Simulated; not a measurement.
# Magnetoresistance across the layers: Ir(100) / 2 Fe(100) / 4 Ir(100) / 2 Fe(100) / Ir(100), part 2 of 2

Aim: conductance with parallel and antiparallel films against the spacer's thickness, first Ir(100) / 2 Fe(100) / 4 Ir(100) / 2 Fe(100) / Ir(100).

unnamed code; plane-wave DFT, PBE, PAW files, collinear spin; ballistic transport by layer matching (Landauer), zero bias; PAW set soft_1.

So far, junction conductance per cell (G₀): step 2 (parallel, 4-layer spacer) 0.658; step 3 (other starting moments, alignment antiparallel) 0.438; step 6 (18 atoms, spacer layers 5) 0.648; step 7 (18 atoms, spacer layers 5, alignment antiparallel) 0.451.

In doubt: warnings of the run leave room for a lower electronic state (steps 2, 7, 11), so energies may not be the lowest and differences between runs may mislead.

## Step 8: Magnetoresistance, 5-layer spacer

This step: plane-wave DFT, PBE, PAW files, collinear spin; ballistic transport by layer matching (Landauer), zero bias; (parallel - antiparallel) / antiparallel conductance; PAW set soft_1.

Numbers from this step:

```yaml
parallel: 6.81e14
antiparallel: 4.74e14
magnetoresistance: 43.73 %
```

Parallel films pass 0.681 and antiparallel ones 0.474×10¹⁵ S/m², a magnetoresistance of 44 %: one spin passes both films easily only when they are parallel.

## Step 9: Coupling energy, 5-layer spacer

This step: plane-wave DFT, PBE, PAW files, collinear spin; ballistic transport by layer matching (Landauer), zero bias; (E parallel - E antiparallel) / 2A, printed in mJ/m^2; PAW set soft_1.

This step gave:

```yaml
e_parallel_less_e_antiparallel: -0.02128 eV
coupling_of_the_two_films: -23.13 mJ/m²
```

The parallel state lies lower, by 21 meV per cell.

## Step 10: Parallel, 6-layer spacer, spacer layers 6

The spacer grows to 6 layers, parallel moments first.

This step: plane-wave DFT, PBE, PAW files, collinear spin; ballistic transport by layer matching (Landauer), zero bias; PAW set soft_1.

System of this step: Ir(100) / 2 Fe(100) / 6 Ir(100) / 2 Fe(100) / Ir(100). The cell holds 18 atoms: 14 Ir and 4 Fe. Cell: a = 2.715 Å, b = 2.715 Å, c = 33.267 Å, α = 90.0°, β = 90.0°, γ = 90.0°. It derives from Ir and Fe. Regions: lead, 8 atoms (8 Ir); films, 10 atoms (4 Fe and 6 Ir). The structure is stacked along c, and the current runs across the ab planes.

File input.yaml:

```yaml
crystal:
  lattice:
    - [2.7148657757, 0.0, 0.0]
    - [0.0, 2.7148657757, 0.0]
    - [0.0, 0.0, 33.2670986058]
  atoms:
    - { symbol: Ir, position: [0.0, 0.0, 0.0288528318] }
    - { symbol: Ir, position: [0.5, 0.5, 0.0865584954] }
    - { symbol: Ir, position: [0.0, 0.0, 0.1442641589] }
    - { symbol: Ir, position: [0.5, 0.5, 0.2019698225] }
    - { symbol: Fe, position: [0.0, 0.0, 0.254837743], spin: 3.0 }
    - { symbol: Fe, position: [0.5, 0.5, 0.3028679205], spin: 3.0 }
    - { symbol: Ir, position: [0.0, 0.0, 0.3557358411] }
    - { symbol: Ir, position: [0.5, 0.5, 0.4134415046] }
    - { symbol: Ir, position: [0.0, 0.0, 0.4711471682] }
    - { symbol: Ir, position: [0.5, 0.5, 0.5288528318] }
    - { symbol: Ir, position: [0.0, 0.0, 0.5865584954] }
    - { symbol: Ir, position: [0.5, 0.5, 0.6442641589] }
    - { symbol: Fe, position: [0.0, 0.0, 0.6971320795], spin: 3.0 }
    - { symbol: Fe, position: [0.5, 0.5, 0.745162257], spin: 3.0 }
    - { symbol: Ir, position: [0.0, 0.0, 0.7980301775] }
    - { symbol: Ir, position: [0.5, 0.5, 0.8557358411] }
    - { symbol: Ir, position: [0.0, 0.0, 0.9134415046] }
    - { symbol: Ir, position: [0.5, 0.5, 0.9711471682] }
magnetization:
  spin_polarized: true
kpoints:
  mp_grid: { grid: [15, 15, 1] }
hamiltonian:
  xc: pbe
  pseudopotentials: { kind: paw, paw: { folder: soft_1 } }
scf:
  occupations: { method: fermi_dirac, width: 0.05 }
output:
  transmission:
    leads: [[0, 1]]
    kmesh: [24, 24]
    e_range: [-0.27, 0.27]
    de: 0.036
  write_potential: true
  write_density: true
  volumetric_format: npy
```

On the command line:

```bash
$ dft run input.yaml --threads 8 --pin off --max-ram 15360MiB --backend cpu --events-out ev --progress --plain --runs-dir out
```

Run time: 3.4 min. Hardware: 8 threads of Intel Xeon at 2.70GHz, shared host; peak memory 3.5 GiB.

This step gave:

```
free energy                                                                : -185037.5251 eV
energy at zero smearing                                                    : -185037.4535 eV
Fermi energy                                                               : 24.23 eV
magnetization                                                              : 9.962 μB
absolute magnetization                                                     : 11.18 μB
step of the lead's potential                                               : 15.9 meV
estimated errors of the lead's conductance                                 : 0, 7.6, 0.2 % (band edges, k-mesh, distance from neutral)
lead conductance per cell                                                  : 2.028 G₀
conductance of the junction                                                : 6.36e14 S/m²
junction conductance per cell                                              : 0.6054 G₀
estimated errors of the junction's conductance                             : 0.3, 0, 7.4, 784, 0.4 % (energy step, band edges, k-mesh, leads' steps, distance from neutral)
area resistance that the stack adds (contact term taken off, spin by spin) : 1.077 fΩ m²
```

Per spin. Table of transmission, zone mean by energy, zero at the Fermi level:

```tsv
energy (eV)	T up	T down
-0.270	0.863	0.423
-0.234	0.803	0.416
-0.198	0.787	0.418
-0.162	0.732	0.439
-0.126	0.721	0.419
-0.090	0.744	0.451
-0.054	0.748	0.426
-0.018	0.736	0.465
0.018	0.714	0.517
0.054	0.699	0.518
0.090	0.687	0.533
0.126	0.672	0.574
0.162	0.661	0.537
0.198	0.678	0.582
0.234	0.671	0.629
0.270	0.685	0.631
```

The conductance of the junction is 6.4e14 S/m², 34 % over the 4.7e14 S/m² of the last finished run. The estimate from the leads' steps, 784 %, is larger still.

## Step 11: Antiparallel, 6-layer spacer, spacer layers 6, alignment antiparallel

Changes to input.yaml since step 10:

```diff
@@ -18,4 +18,4 @@
     - { symbol: Ir, position: [0.5, 0.5, 0.6442641589] }
-    - { symbol: Fe, position: [0.0, 0.0, 0.6971320795], spin: 3.0 }
-    - { symbol: Fe, position: [0.5, 0.5, 0.745162257], spin: 3.0 }
+    - { symbol: Fe, position: [0.0, 0.0, 0.6971320795], spin: -3.0 }
+    - { symbol: Fe, position: [0.5, 0.5, 0.745162257], spin: -3.0 }
     - { symbol: Ir, position: [0.0, 0.0, 0.7980301775] }
```

It took 4.2 min on 8 threads; peak memory 3.6 GiB.

Numbers from this step:

```
free energy                                                                : -185037.5126 eV
energy at zero smearing                                                    : -185037.4388 eV
absolute magnetization                                                     : 11.15 μB
step of the lead's potential                                               : 14.4 meV
estimated errors of the lead's conductance                                 : 0, 7.6, 0.1 % (band edges, k-mesh, distance from neutral)
lead conductance per cell                                                  : 2.026 G₀
conductance of the junction                                                : 4.97e14 S/m²
junction conductance per cell                                              : 0.4727 G₀
estimated errors of the junction's conductance                             : 0.3, 0.4, 11.3, 17.1, 0.2 % (energy step, band edges, k-mesh, leads' steps, distance from neutral)
area resistance that the stack adds (contact term taken off, spin by spin) : 1.543 fΩ m²
```

Per spin. Table of transmission, zone mean, T up = T down by energy, zero at the Fermi level:

```tsv
energy (eV)	transmission, zone mean, T up = T down
-0.270	0.420
-0.234	0.441
-0.198	0.447
-0.162	0.422
-0.126	0.423
-0.090	0.450
-0.054	0.456
-0.018	0.471
0.018	0.472
0.054	0.470
0.090	0.460
0.126	0.497
0.162	0.470
0.198	0.465
0.234	0.477
0.270	0.480
```

The conductance of the junction is 5.0e14 S/m², 22 % under the 6.4e14 S/m² of the last finished run.

## Step 12: Cost and result by level

Times are for 8 threads of Intel Xeon at 2.70GHz, shared host. The runs compared:

```tsv
no.	spacer layers	alignment	conductance of the junction (S/m²)	magnetization (μB)	time	memory (GiB)
1	4	parallel	6.92e14	9.949	2.9 min	2.8
2	4	antiparallel	4.60e14	5.74e-8	3.3 min	3.0
3	5	parallel	6.81e14	9.755	3.1 min	3.5
4	5	antiparallel	4.74e14	3.06e-7	4.1 min	3.6
5	6	parallel	6.36e14	9.962	3.4 min	3.5
6	6	antiparallel	4.97e14	-5.77e-7	4.2 min	3.6
```

## Step 13: Magnetoresistance, 6-layer spacer

This step: plane-wave DFT, PBE, PAW files, collinear spin; ballistic transport by layer matching (Landauer), zero bias; (parallel - antiparallel) / antiparallel conductance; PAW set soft_1.

This step gave:

```
parallel          : 6.36e14
antiparallel      : 4.97e14
magnetoresistance : 28.06 %
```

Parallel films pass 0.636 and antiparallel ones 0.497×10¹⁵ S/m², a magnetoresistance of 28 %: one spin passes both films easily only when they are parallel.

## Step 14: Coupling energy, 6-layer spacer

This step: plane-wave DFT, PBE, PAW files, collinear spin; ballistic transport by layer matching (Landauer), zero bias; (E parallel - E antiparallel) / 2A, printed in mJ/m^2; PAW set soft_1.

This step gave:

- E parallel less E antiparallel: -0.01475 eV
- coupling of the two films: -16.03 mJ/m²

The parallel state lies lower, by 15 meV per cell.

## Step 15: Magnetoresistance against the spacer

This step: plane-wave DFT, PBE, PAW files, collinear spin; ballistic transport by layer matching (Landauer), zero bias; against the spacer's thickness; PAW set soft_1.

Table of magnetoresistance by spacer:

```tsv
spacer (layers)	magnetoresistance (%)
4.000	50.3
5.000	43.7
6.000	28.1
```

## Step 16: Coupling against the spacer

The coupling of the two films by spacer:

```tsv
spacer (layers)	coupling of the two films (mJ/m²)
4.000	48.3
5.000	-23.1
6.000	-16.0
```

## Step 17: Results

| Property | Result |
| --- | --- |
| magnetoresistance, 4 spacer layers | 50.3 % |
| magnetoresistance, 5 spacer layers | 43.7 % |
| magnetoresistance, 6 spacer layers | 28.1 % |
| E parallel less E antiparallel, 4 spacer layers | 44.4 meV |
| E parallel less E antiparallel, 5 spacer layers | -21.3 meV |
| E parallel less E antiparallel, 6 spacer layers | -14.7 meV |

**Reading.** The ballistic magnetoresistance lies between 28 and 50 % over these spacers. The energy difference changes sign 1 time along the series. Oscillations are known from such multilayers, but so few spacers, one k-point along the stack and the coupling across the lead don't show one. The cell repeats, so the films also couple across the lead, and with one k-point along the stack and this mesh differences under about 1 meV aren't converged. Interfaces are ideal and not relaxed. Spin-orbit coupling is left out, which matters for Ir. One magnetic start was tried for each arrangement, and the two spins conduct in parallel without mixing. The program's error estimates for the conductances, leads' steps apart, run from 7.2 to 12 %. The program's estimate of the error from the leads' steps alone runs to 784 %, although the steps are small; only longer leads would test it. Fe(100) is compressed by 5.3 % in plane to fit Ir(100), at its own atomic volume.

[Logs are printed without paths, hosts, clocks, repeated set-up lines and the standing remarks that a program may print on its own settings, such as how far it seeks lower states.]

[Hosts, paths, dates, database ids (printed as entryN), source tags and the programs' standing remarks are cut or masked in the printed files.]
